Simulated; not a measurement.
Consider GaN (honeycomb multilayer).

The cell holds 6 atoms: 3 Ga and 3 N. Cell: a = 3.278 Å, b = 3.278 Å, c = 32.900 Å, α = 90.0°, β = 90.0°, γ = 120.0°. Regions: layer 1 (GaN-hc), 2 atoms (1 Ga and 1 N); layer 2 (GaN-hc), 2 atoms (1 Ga and 1 N); layer 3 (GaN-hc), 2 atoms (1 Ga and 1 N). Vacuum lies along c.

```xyz
6
Lattice="3.2778 0.0000 0.0000 -1.6389 2.8387 0.0000 0.0000 0.0000 32.9000" Properties=species:S:1:pos:R:3
Ga    0.0000    1.8925   14.0692
N     1.6389    0.9462   14.0189
Ga    1.6389    0.9462   16.4500
N     0.0000    1.8925   16.4500
Ga    0.0000    1.8925   18.8308
N     1.6389    0.9462   18.8811
```

The structure was relaxed with PBE-D3(BJ). The runs that relaxed it are not among those shown.

Gaps computed with an electronic-structure code without a self-energy: PBE 1.90 eV and PBE+SOC 1.90 eV.

What gap should G0W0 on PBE give (6×6×1 mesh, 364 empty bands, screening to 65 eV, PAW set soft_1 files)?

About 3.25 eV: on its mesh the run moves the gap from 1.91 eV by +1.35 eV, and the mesh misses the edges by 0.02 eV. Bands and cutoff are finite, so the gap is not at the basis limit. The miss can reach some tenths of an eV and take either sign; the mesh is an error of its own. The mesh in the plane is coarse for a sheet; gap and any exciton binding can still move on denser ones. The many-body steps are scalar-relativistic: spin-orbit coupling is not in them.

Measured cost of the runs behind these results (GaN, 6 atoms, k-mesh 6×6×1, cutoff 420 eV), all on 4 threads of Arm Neoverse V2, shared host:

| run | level | empty bands | screening cutoff | frequencies | wall time |
| --- | --- | --- | --- | --- | --- |
| SCF and bands | PBE | – | – | – | 5.2 s |
| G0W0 | PBE | 364 | 65 eV | contour deformation | 2.4 min |
| SCF and bands | PBE, spin-orbit | – | – | – | 25 s |

[Paths, hosts, dates, memory and timing lines, banners, echoed tables and standing remarks are left out of the program output.]

[Logs are printed without paths, hosts, clocks, repeated set-up lines and the standing remarks that a program may print on its own settings, such as how far it seeks lower states.]

[Runs of the session that timed out or met a known fault of the program may be left out.]

[Cells called generated may have been cut or substituted from an entry of the Crystallography Open Database or the Materials Project.]

[Hosts, paths, dates, database ids (printed as entryN), source tags and the programs' standing remarks are cut or masked in the printed files.]
